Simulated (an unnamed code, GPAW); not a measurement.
# Polarising 2H-TiBr2 bilayer, 3R (AB) with a field along the normal

The dipole of the cell at several fields, atoms fixed. What does the strongest field give, and what length does the slope stand for?

**Method.** GPAW 26.7.0, plane waves (400 eV), PAW setups, PBE, 9×9 mesh, a dipole layer in the vacuum; geometry relaxed without an applied field with the unnamed code. The cell's area is 10.13 Å², and e/ε0 = 180.95 V Å.

Results, with one row withheld:

```tsv
field (V/Å)	dipole (e Å)
−0.2	−0.1168
−0.1	−0.0573
−0.05	−0.0278
0.05	0.0312
0.1	0.0606
0.2	0.1199
0.3	?
```

To predict: What is the dipole at 0.3 V/Å?

A: A line through the 6 points has the slope α = 0.591 e Å per V/Å and the intercept p₀ = 0.0016 e Å (r.m.s. residual 1.4e−04). At 0.3 V/Å it gives p = 0.0016 + 0.591 × 0.3 = 0.1790 e Å; the run gives 0.1799 e Å, so the response stays linear to 0.5 % of the induced part. Dividing by ε0 and the area: α/(ε0 A) = 0.591 × 180.95 / 10.13 = 10.56 Å, against 9.99 Å between the outer nuclei. For a gapped layer this length is t(1 − 1/ε), so it fixes ε only once a thickness t is chosen.

Caveats: This is the electronic response alone; ions that move would add to it in polar layers. No run was spin-polarised, so magnetic states weren't tested.

Wall times in the study that this comes from, which may hold more runs than are used here (TiBr2, 6 atoms), on shared hosts:

| program | run | level | k-mesh | cutoff | hardware | runs | wall time |
| --- | --- | --- | --- | --- | --- | --- | --- |
| unnamed code | cell relaxation | PBE+D3(BJ) | 9×9×1 | 420 eV | 4 threads of AMD EPYC 9R14 (Zen 4) | 1 | 28 s |

[Logs are printed without paths, hosts, clocks, repeated set-up lines and the standing remarks that a program may print on its own settings, such as how far it seeks lower states.]
